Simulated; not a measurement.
```
Work function of Co(0001): what the settings cost and change
1.0
     2.51000    0.00000    0.00000
     1.25500    2.17372    0.00000
     0.00000    0.00000   30.21366
Co
7
Direct
  0.00000 0.00000 0.29788
  0.66667 0.66667 0.36525
  0.00000 0.00000 0.43263
  0.66667 0.66667 0.50000
  0.00000 0.00000 0.56737
  0.66667 0.66667 0.63475
  0.00000 0.00000 0.70212
# method: plane-wave DFT, PBE, built-in PAW
# program: unnamed code
# settings of one run: metal Co, face 0001, setting cutoff 200 eV, starting moments 1.7 1.7 1.7 1.7 1.7 1.7 1.7 μB
# cost: 12 runs, 25 min in all on 4 threads of Arm Neoverse N1, shared host (the runs of this entry)
# notes: The program’s warnings: cutoff below recommended, model core unresolved on the dense grid and vacuum density over bound. Against the finest mesh, 28 points along a, the coarser ones are off by +0.08 (3), +0.02 (6) and -0.01 (13) eV. The program marks the value as in doubt in “cutoff 200 eV”. The ladder’s slabs use the tabulated experimental lattice constant (two decimals; a low-temperature value for the alkali metals).
# work function, cutoff 200 eV: 6.028 eV
# work function, cutoff 420 eV: 4.984 eV
# work function, cutoff 600 eV: 4.983 eV
# work function, mesh 13x13: 4.972 eV
```

[Logs are printed without paths, hosts, clocks, repeated set-up lines and the standing remarks that a program may print on its own settings, such as how far it seeks lower states.]

[Hosts, paths, dates, database ids (printed as entryN), source tags and the programs' standing remarks are cut or masked in the printed files.]

[Maps of the electrostatic potential energy from the program leave out the sawtooth potential of an applied field or a dipole correction, so their vacuum need not be flat; planar profiles and work functions include it.]
